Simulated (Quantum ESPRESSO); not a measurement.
# 1T-SnSSe, 1 layer: a series in biaxial strain, part 7 of 9

Wanted: a table for 1T-SnSSe, 1 layer against biaxial strain, and what can be fitted to it.

Quantum ESPRESSO 7.5; plane-wave DFT, PBE, GBRV ultrasoft pseudopotentials.

So far. Step 8 (Band structure, -4 %): Along this path the valence top lies at Γ and the conduction bottom at M. Step 9 (Relaxation with pw.x, -3 %): The relaxation lowers the energy by 5 meV an atom.

### 12. Relaxation with pw.x, 3 %

Level of this step: plane-wave DFT, PBE, GBRV ultrasoft pseudopotentials (Quantum ESPRESSO 7.5).

m7.relax.in

```
&control
  prefix = 'm7.relax'
  outdir = './out'
  pseudo_dir = './pseudo'
  nstep = 40
  forc_conv_thr = 0.0003
  calculation = 'relax'
  tstress = .true.
/
&system
  ibrav = 0
  nat = 3
  ntyp = 3
  ecutwfc = 50
  ecutrho = 250
  occupations = 'smearing'
  smearing = 'fd'
  degauss = 0.002
/
&electrons
  conv_thr = 1e-09
  mixing_beta = 0.4
  electron_maxstep = 120
  mixing_mode = 'plain'
/
&ions
/
ATOMIC_SPECIES
  Se  78.9710  se_pbe_v1.uspp.F.UPF
  Sn  118.7100  sn_pbe_v1.4.uspp.F.UPF
  S   32.0600  s_pbe_v1.4.uspp.F.UPF
CELL_PARAMETERS angstrom
  3.87474446593000 0.00000000000000 0.00000000000000
  -1.93737223245000 3.35562714084000 0.00000000000000
  0.00000000000000 0.00000000000000 17.04787102000000
ATOMIC_POSITIONS crystal
  Se  0.666666666700 0.333333333300 0.410376054200
  Sn  0.000000000000 0.000000000000 0.505617380500
  S   0.333333333300 0.666666666700 0.591603309700
K_POINTS automatic
  12 12 1 0 0 0
```

The run is started by

```bash
OMP_NUM_THREADS=1 mpirun -n 4 pw.x -nk 4 -in m7.relax.in > m7.relax.out
```

What it wrote:

```text
[banner, memory and clock lines left out]
Program PWSCF v.7.5 starts
[...]
Message from routine setup:
[...]
number of electrons       =        26.00
     number of Kohn-Sham states=           17
     kinetic-energy cutoff     =      50.0000  Ry
     charge density cutoff     =     250.0000  Ry
[...]
number of k points=    19  Fermi-Dirac smearing, width (Ry)=  0.0020
[...]
Dense  grid:    99895 G-vectors     FFT dimensions: (  40,  40, 180)
[...]
negative rho (up, down):  1.621E-04 0.000E+00
     Starting wfcs are   17 randomized atomic wfcs
[...]
negative rho (up, down):  5.474E-05 0.000E+00
[...]
estimated scf accuracy    <       0.52626597 Ry
[...]
negative rho (up, down):  1.048E-04 0.000E+00
[...]
estimated scf accuracy    <       0.09088849 Ry
[...]
negative rho (up, down):  1.493E-04 0.000E+00
[...]
estimated scf accuracy    <       0.03491530 Ry
[...]
negative rho (up, down):  1.832E-04 0.000E+00
[...]
estimated scf accuracy    <       0.02837116 Ry
[...]
negative rho (up, down):  2.272E-04 0.000E+00
[...]
estimated scf accuracy    <       0.00115330 Ry
[...]
negative rho (up, down):  2.372E-04 0.000E+00
[...]
estimated scf accuracy    <       0.00023225 Ry
[...]
negative rho (up, down):  2.432E-04 0.000E+00
[...]
estimated scf accuracy    <       0.00000978 Ry
[...]
negative rho (up, down):  2.455E-04 0.000E+00
[...]
estimated scf accuracy    <       0.00000797 Ry
[...]
negative rho (up, down):  2.467E-04 0.000E+00
[...]
estimated scf accuracy    <       0.00000172 Ry
[...]
negative rho (up, down):  2.475E-04 0.000E+00
[...]
estimated scf accuracy    <       0.00000042 Ry
[...]
negative rho (up, down):  2.479E-04 0.000E+00
[...]
estimated scf accuracy    <       0.00000019 Ry
[...]
negative rho (up, down):  2.482E-04 0.000E+00
[...]
estimated scf accuracy    <       0.00000002 Ry
[...]
negative rho (up, down):  2.484E-04 0.000E+00
[...]
estimated scf accuracy    <          1.9E-09 Ry
[...]
negative rho (up, down):  2.486E-04 0.000E+00
[...]
the Fermi energy is    -1.6668 ev
!    total energy              =    -227.01747136 Ry
     estimated scf accuracy    <          5.1E-10 Ry
     smearing contrib. (-TS)   =      -0.00000000 Ry
     internal energy E=F+TS    =    -227.01747136 Ry
[...]
one-electron contribution =    -630.99947181 Ry
     hartree contribution      =     322.31393182 Ry
     xc contribution           =     -81.07311724 Ry
     ewald contribution        =     162.74118587 Ry
     convergence has been achieved in  14 iterations
     negative rho (up, down):  2.486E-04 0.000E+00
[...]
Total force =     0.017775     Total SCF correction =     0.000065
[...]
negative rho (up, down):  2.486E-04 0.000E+00
[...]
negative rho (up, down):  2.499E-04 0.000E+00
[...]
negative rho (up, down):  2.493E-04 0.000E+00
[...]
estimated scf accuracy    <       0.00000548 Ry
[...]
negative rho (up, down):  2.492E-04 0.000E+00
[...]
estimated scf accuracy    <       0.00000123 Ry
[...]
negative rho (up, down):  2.492E-04 0.000E+00
[...]
estimated scf accuracy    <       0.00000064 Ry
[...]
negative rho (up, down):  2.493E-04 0.000E+00
[...]
estimated scf accuracy    <       0.00000014 Ry
[...]
negative rho (up, down):  2.493E-04 0.000E+00
[...]
estimated scf accuracy    <       0.00000001 Ry
[...]
negative rho (up, down):  2.493E-04 0.000E+00
[...]
estimated scf accuracy    <          1.9E-09 Ry
[...]
negative rho (up, down):  2.494E-04 0.000E+00
[...]
the Fermi energy is    -1.6698 ev
!    total energy              =    -227.01775989 Ry
     estimated scf accuracy    <          9.7E-10 Ry
     smearing contrib. (-TS)   =      -0.00000000 Ry
     internal energy E=F+TS    =    -227.01775989 Ry
[...]
one-electron contribution =    -632.06603667 Ry
     hartree contribution      =     322.84411501 Ry
     xc contribution           =     -81.07928514 Ry
     ewald contribution        =     163.28344691 Ry
     convergence has been achieved in   7 iterations
     negative rho (up, down):  2.494E-04 0.000E+00
[...]
Total force =     0.014689     Total SCF correction =     0.000081
[...]
negative rho (up, down):  2.494E-04 0.000E+00
[...]
WARNING: bfgs curvature condition failed, Theta= 0.968
[...]
negative rho (up, down):  2.509E-04 0.000E+00
[...]
negative rho (up, down):  2.502E-04 0.000E+00
[...]
estimated scf accuracy    <       0.00000696 Ry
[...]
negative rho (up, down):  2.501E-04 0.000E+00
[...]
estimated scf accuracy    <       0.00000151 Ry
[...]
negative rho (up, down):  2.501E-04 0.000E+00
[...]
estimated scf accuracy    <       0.00000052 Ry
[...]
negative rho (up, down):  2.502E-04 0.000E+00
[...]
estimated scf accuracy    <       0.00000022 Ry
[...]
negative rho (up, down):  2.502E-04 0.000E+00
[...]
estimated scf accuracy    <       0.00000002 Ry
[...]
negative rho (up, down):  2.503E-04 0.000E+00
[...]
estimated scf accuracy    <          2.5E-09 Ry
[...]
negative rho (up, down):  2.503E-04 0.000E+00
[...]
estimated scf accuracy    <          1.0E-09 Ry
[...]
negative rho (up, down):  2.504E-04 0.000E+00
[...]
the Fermi energy is    -1.6724 ev
!    total energy              =    -227.01801626 Ry
     estimated scf accuracy    <          1.9E-11 Ry
     smearing contrib. (-TS)   =      -0.00000000 Ry
     internal energy E=F+TS    =    -227.01801626 Ry
[...]
one-electron contribution =    -633.25257763 Ry
     hartree contribution      =     323.43423208 Ry
     xc contribution           =     -81.08618547 Ry
     ewald contribution        =     163.88651476 Ry
     convergence has been achieved in   8 iterations
     negative rho (up, down):  2.504E-04 0.000E+00
[...]
Total force =     0.011255     Total SCF correction =     0.000006
[...]
negative rho (up, down):  2.504E-04 0.000E+00
[...]
negative rho (up, down):  2.533E-04 0.000E+00
[...]
negative rho (up, down):  2.517E-04 0.000E+00
[...]
estimated scf accuracy    <       0.00001587 Ry
[...]
negative rho (up, down):  2.514E-04 0.000E+00
[...]
estimated scf accuracy    <       0.00000338 Ry
[...]
negative rho (up, down):  2.514E-04 0.000E+00
[...]
estimated scf accuracy    <       0.00000068 Ry
[...]
negative rho (up, down):  2.515E-04 0.000E+00
[...]
estimated scf accuracy    <       0.00000049 Ry
[...]
negative rho (up, down):  2.516E-04 0.000E+00
[...]
estimated scf accuracy    <       0.00000004 Ry
[...]
negative rho (up, down):  2.517E-04 0.000E+00
[...]
estimated scf accuracy    <          5.0E-09 Ry
[...]
negative rho (up, down):  2.517E-04 0.000E+00
[...]
estimated scf accuracy    <          1.1E-09 Ry
[...]
negative rho (up, down):  2.518E-04 0.000E+00
[...]
estimated scf accuracy    <          4.3E-11 Ry
[...]
negative rho (up, down):  2.518E-04 0.000E+00
[...]
the Fermi energy is    -1.6804 ev
!    total energy              =    -227.01827518 Ry
     estimated scf accuracy    <          3.7E-12 Ry
     smearing contrib. (-TS)   =      -0.00000000 Ry
     internal energy E=F+TS    =    -227.01827518 Ry
[...]
one-electron contribution =    -635.05235370 Ry
     hartree contribution      =     324.32921324 Ry
     xc contribution           =     -81.09669000 Ry
     ewald contribution        =     164.80155527 Ry
     convergence has been achieved in   9 iterations
     negative rho (up, down):  2.518E-04 0.000E+00
[...]
Total force =     0.006021     Total SCF correction =     0.000007
[...]
negative rho (up, down):  2.518E-04 0.000E+00
[...]
negative rho (up, down):  2.555E-04 0.000E+00
[...]
negative rho (up, down):  2.534E-04 0.000E+00
[...]
estimated scf accuracy    <       0.00002127 Ry
[...]
negative rho (up, down):  2.529E-04 0.000E+00
[...]
estimated scf accuracy    <       0.00000464 Ry
[...]
negative rho (up, down):  2.530E-04 0.000E+00
[...]
estimated scf accuracy    <       0.00000266 Ry
[...]
negative rho (up, down):  2.531E-04 0.000E+00
[...]
estimated scf accuracy    <       0.00000054 Ry
[...]
negative rho (up, down):  2.532E-04 0.000E+00
[...]
estimated scf accuracy    <       0.00000004 Ry
[...]
negative rho (up, down):  2.533E-04 0.000E+00
[...]
estimated scf accuracy    <          6.4E-09 Ry
[...]
negative rho (up, down):  2.534E-04 0.000E+00
[...]
estimated scf accuracy    <          1.2E-09 Ry
[...]
negative rho (up, down):  2.535E-04 0.000E+00
[...]
estimated scf accuracy    <          6.7E-11 Ry
[...]
negative rho (up, down):  2.535E-04 0.000E+00
[...]
the Fermi energy is    -1.6773 ev
!    total energy              =    -227.01837772 Ry
     estimated scf accuracy    <          1.3E-11 Ry
     smearing contrib. (-TS)   =      -0.00000000 Ry
     internal energy E=F+TS    =    -227.01837772 Ry
[...]
one-electron contribution =    -637.11572437 Ry
     hartree contribution      =     325.35530005 Ry
     xc contribution           =     -81.10881516 Ry
     ewald contribution        =     165.85086175 Ry
     convergence has been achieved in   9 iterations
     negative rho (up, down):  2.535E-04 0.000E+00
[...]
Total force =     0.000447     Total SCF correction =     0.000009
[...]
negative rho (up, down):  2.535E-04 0.000E+00
[...]
negative rho (up, down):  2.535E-04 0.000E+00
[...]
negative rho (up, down):  2.535E-04 0.000E+00
[...]
estimated scf accuracy    <       0.00000002 Ry
[...]
negative rho (up, down):  2.535E-04 0.000E+00
[...]
estimated scf accuracy    <       0.00000004 Ry
[...]
negative rho (up, down):  2.535E-04 0.000E+00
[...]
estimated scf accuracy    <          1.1E-09 Ry
[...]
negative rho (up, down):  2.535E-04 0.000E+00
[...]
estimated scf accuracy    <          1.4E-10 Ry
[...]
negative rho (up, down):  2.535E-04 0.000E+00
[...]
estimated scf accuracy    <          2.9E-11 Ry
[...]
negative rho (up, down):  2.535E-04 0.000E+00
[...]
the Fermi energy is    -1.6778 ev
!    total energy              =    -227.01837788 Ry
     estimated scf accuracy    <          1.7E-12 Ry
     smearing contrib. (-TS)   =      -0.00000000 Ry
     internal energy E=F+TS    =    -227.01837788 Ry
[...]
one-electron contribution =    -637.09474823 Ry
     hartree contribution      =     325.34489254 Ry
     xc contribution           =     -81.10868541 Ry
     ewald contribution        =     165.84016322 Ry
     convergence has been achieved in   6 iterations
     negative rho (up, down):  2.535E-04 0.000E+00
[...]
Total force =     0.000239     Total SCF correction =     0.000008
[...]
negative rho (up, down):  2.535E-04 0.000E+00
[...]
```

The job ended after 4 min (4 MPI ranks of Arm Neoverse N1, shared host; peak memory 0.74 GiB).

The steps of the relaxation:

```csv
step,energy less that of the first step (eV),largest force (eV/Å)
1,0.0000,0.3342
2,-0.0039,0.2732
3,-0.0074,0.2061
4,-0.0109,0.1120
5,-0.0123,0.0093
6,-0.0123,0.0050
```

The atoms that moved most (Å):

```csv
atom,dx,dy,dz,length
Se1,0.000,0.000,0.038,0.038
S3,0.000,0.000,-0.038,0.038
```

The relaxed structure:

```cif
data_structure
_symmetry_space_group_name_H-M 'P 1'
_symmetry_Int_Tables_number 1
_cell_length_a 3.8747
_cell_length_b 3.8747
_cell_length_c 17.0479
_cell_angle_alpha 90.000
_cell_angle_beta 90.000
_cell_angle_gamma 120.000
_cell_volume 221.66
loop_
_atom_site_label
_atom_site_type_symbol
_atom_site_fract_x
_atom_site_fract_y
_atom_site_fract_z
_atom_site_occupancy
Se1 Se 0.66667 0.33333 0.41263 1
Sn2 Sn 0.00000 0.00000 0.50556 1
S3 S 0.33333 0.66667 0.58940 1
```

The relaxation lowers the energy by 4 meV an atom.

Read from the output:

```
free energy  : -3088.7424 eV
Fermi energy : -1.678 eV
```

### 13. Self-consistent run, 3 %

m7.scf.in

```
&control
  prefix = 'm7.scf'
  outdir = './out'
  pseudo_dir = './pseudo'
  calculation = 'scf'
  tprnfor = .true.
  tefield = .true.
  dipfield = .true.
/
&system
  ibrav = 0
  nat = 3
  ntyp = 3
  ecutwfc = 40
  ecutrho = 200
  occupations = 'smearing'
  smearing = 'fd'
  degauss = 0.002
  edir = 3
  emaxpos = 0.97
  eopreg = 0.04
  eamp = 0.0
  nbnd = 17
/
&electrons
  conv_thr = 1e-09
  mixing_beta = 0.4
  electron_maxstep = 120
  mixing_mode = 'plain'
/
ATOMIC_SPECIES
  Se  78.9710  se_pbe_v1.uspp.F.UPF
  Sn  118.7100  sn_pbe_v1.4.uspp.F.UPF
  S   32.0600  s_pbe_v1.4.uspp.F.UPF
CELL_PARAMETERS angstrom
  3.87474446593000 0.00000000000000 0.00000000000000
  -1.93737223245000 3.35562714084000 0.00000000000000
  0.00000000000000 0.00000000000000 17.04787102000000
ATOMIC_POSITIONS crystal
  Se  0.666666666700 0.333333333300 0.412630857300
  Sn  0.000000000000 0.000000000000 0.505563169700
  S   0.333333333300 0.666666666700 0.589402717400
K_POINTS automatic
  12 12 1 0 0 0
```

The run is started by

```bash
OMP_NUM_THREADS=1 mpirun -n 4 pw.x -nk 4 -in m7.scf.in > m7.scf.out
```

What it wrote:

```text
[banner, memory and clock lines left out]
Program PWSCF v.7.5 starts
[...]
number of electrons       =        26.00
     number of Kohn-Sham states=           17
     kinetic-energy cutoff     =      40.0000  Ry
     charge density cutoff     =     200.0000  Ry
[...]
number of k points=    74  Fermi-Dirac smearing, width (Ry)=  0.0020
[...]
Dense  grid:    71617 G-vectors     FFT dimensions: (  36,  36, 150)
[...]
negative rho (up, down):  1.780E-04 0.000E+00
[...]
Starting wfcs are   17 randomized atomic wfcs
[...]
negative rho (up, down):  4.954E-05 0.000E+00
[...]
estimated scf accuracy    <       0.53829946 Ry
[...]
negative rho (up, down):  8.161E-05 0.000E+00
[...]
estimated scf accuracy    <       0.12071739 Ry
[...]
negative rho (up, down):  1.067E-04 0.000E+00
[...]
estimated scf accuracy    <       0.19262208 Ry
[...]
negative rho (up, down):  1.432E-04 0.000E+00
[...]
estimated scf accuracy    <       0.02056379 Ry
[...]
negative rho (up, down):  1.897E-04 0.000E+00
[...]
estimated scf accuracy    <       0.00141936 Ry
[...]
negative rho (up, down):  1.967E-04 0.000E+00
[...]
estimated scf accuracy    <       0.00027395 Ry
[...]
negative rho (up, down):  2.024E-04 0.000E+00
[...]
estimated scf accuracy    <       0.00001062 Ry
[...]
negative rho (up, down):  2.043E-04 0.000E+00
[...]
estimated scf accuracy    <       0.00000619 Ry
[...]
negative rho (up, down):  2.055E-04 0.000E+00
[...]
estimated scf accuracy    <       0.00000081 Ry
[...]
negative rho (up, down):  2.062E-04 0.000E+00
[...]
estimated scf accuracy    <       0.00000024 Ry
[...]
negative rho (up, down):  2.066E-04 0.000E+00
[...]
estimated scf accuracy    <       0.00000001 Ry
[...]
negative rho (up, down):  2.068E-04 0.000E+00
[...]
Total length         30.9272 bohr
[...]
estimated scf accuracy    <          2.1E-09 Ry
[...]
negative rho (up, down):  2.072E-04 0.000E+00
[...]
Computed dipole along edir(3) :
        Dipole               -0.0459 Ry au,         -0.1167 Debye
        Dipole field         -0.0004 Ry au,
        Potential amp.        0.0239 Ry
        Total length         30.9272 bohr
[...]
the Fermi energy is    -1.6872 ev
!    total energy              =    -227.01192610 Ry
     estimated scf accuracy    <          7.8E-11 Ry
     smearing contrib. (-TS)   =      -0.00000000 Ry
     internal energy E=F+TS    =    -227.01192610 Ry
[...]
one-electron contribution =    -637.08633799 Ry
     hartree contribution      =     325.34435729 Ry
     xc contribution           =     -81.11012635 Ry
     ewald contribution        =     165.84016323 Ry
     electric field correction =       0.00001772 Ry
     convergence has been achieved in  13 iterations
     negative rho (up, down):  2.072E-04 0.000E+00
[...]
Total force =     0.000690     Total SCF correction =     0.000020
[...]
```

Elapsed: 1.8 min, on 4 MPI ranks; peak memory 0.62 GiB; 7.2 min of CPU time.

This step gave:

```
free energy                          : -3088.6546 eV
Fermi energy                         : -1.687 eV
dipole along the normal              : -0.02430 e·Å
valence top, on the run's zero       : -2.238 eV
conduction bottom, on the run's zero : -1.156 eV
gap by band count                    : 1.082 eV
```

### 14. SCF with pw.x, 3 %

Level of this step: plane-wave DFT, PBE, PseudoDojo fully relativistic norm-conserving pseudopotentials (Quantum ESPRESSO 7.5).

m7.soc.in

```
&control
  prefix = 'm7.soc'
  outdir = './out'
  pseudo_dir = './pseudo'
  calculation = 'scf'
  tprnfor = .true.
/
&system
  ibrav = 0
  nat = 3
  ntyp = 3
  ecutwfc = 78
  ecutrho = 312
  occupations = 'smearing'
  smearing = 'fd'
  degauss = 0.002
  noncolin = .true.
  lspinorb = .true.
  nbnd = 42
/
&electrons
  conv_thr = 1e-07
  mixing_beta = 0.4
  electron_maxstep = 120
  mixing_mode = 'plain'
/
ATOMIC_SPECIES
  Se  78.9710  Se.dojo-fr-pbe-0.4-standard.upf
  Sn  118.7100  Sn.dojo-fr-pbe-0.4-standard.upf
  S   32.0600  S.dojo-fr-pbe-0.4-standard.upf
CELL_PARAMETERS angstrom
  3.87474446593000 0.00000000000000 0.00000000000000
  -1.93737223245000 3.35562714084000 0.00000000000000
  0.00000000000000 0.00000000000000 17.04787102000000
ATOMIC_POSITIONS crystal
  Se  0.666666666700 0.333333333300 0.412630857300
  Sn  0.000000000000 0.000000000000 0.505563169700
  S   0.333333333300 0.666666666700 0.589402717400
K_POINTS automatic
  6 6 1 0 0 0
```

The run is started by

```bash
OMP_NUM_THREADS=1 mpirun -n 4 pw.x -nk 2 -in m7.soc.in > m7.soc.out
```

What it wrote:

```text
[banner, memory and clock lines left out]
Program PWSCF v.7.5 starts
[...]
Message from routine setup:
[...]
number of electrons       =        36.00
     number of Kohn-Sham states=           42
     kinetic-energy cutoff     =      78.0000  Ry
     charge density cutoff     =     312.0000  Ry
[...]
number of k points=     7  Fermi-Dirac smearing, width (Ry)=  0.0020
[...]
Dense  grid:   139351 G-vectors     FFT dimensions: (  45,  45, 192)
[...]
negative rho (up, down):  1.322E-05 0.000E+00
     Starting wfcs are   44 randomized atomic wfcs
[...]
negative rho (up, down):  4.469E-06 0.000E+00
[...]
estimated scf accuracy    <       0.12156457 Ry
[...]
negative rho (up, down):  2.541E-06 0.000E+00
[...]
estimated scf accuracy    <       0.02925270 Ry
[...]
negative rho (up, down):  1.549E-06 0.000E+00
[...]
estimated scf accuracy    <       0.02076752 Ry
[...]
negative rho (up, down):  4.557E-07 0.000E+00
[...]
estimated scf accuracy    <       0.00322089 Ry
[...]
estimated scf accuracy    <       0.00033972 Ry
[...]
estimated scf accuracy    <       0.00002994 Ry
[...]
estimated scf accuracy    <       0.00000346 Ry
[...]
estimated scf accuracy    <       0.00000044 Ry
[...]
the Fermi energy is    -1.2918 ev
!    total energy              =    -422.11091706 Ry
     estimated scf accuracy    <       0.00000001 Ry
     smearing contrib. (-TS)   =      -0.00000000 Ry
     internal energy E=F+TS    =    -422.11091706 Ry
[...]
one-electron contribution =   -1262.29913824 Ry
     hartree contribution      =     633.73732333 Ry
     xc contribution           =     -98.77402401 Ry
     ewald contribution        =     305.22492187 Ry
     convergence has been achieved in   9 iterations
[...]
Total force =     0.001119     Total SCF correction =     0.000102
[...]
```

Wall time 1.8 min (4 MPI ranks); peak memory 1 GiB; 7.4 min of CPU time.

This step gave:

* free energy: -5743.1116 eV
* Fermi energy: -1.292 eV
* valence top, on the run's zero: -1.760 eV
* conduction bottom, on the run's zero: -0.7945 eV
* gap by band count: 0.9653 eV

(Continued in part 8 of 9.)

[Logs are printed without paths, hosts, clocks, repeated set-up lines and the standing remarks that a program may print on its own settings, such as how far it seeks lower states.]

[Hosts, paths, dates, database ids (printed as entryN), source tags and the programs' standing remarks are cut or masked in the printed files.]

[Maps of the electrostatic potential energy from the unnamed code leave out the sawtooth potential of an applied field or a dipole correction, so their vacuum need not be flat; planar profiles and work functions include it.]
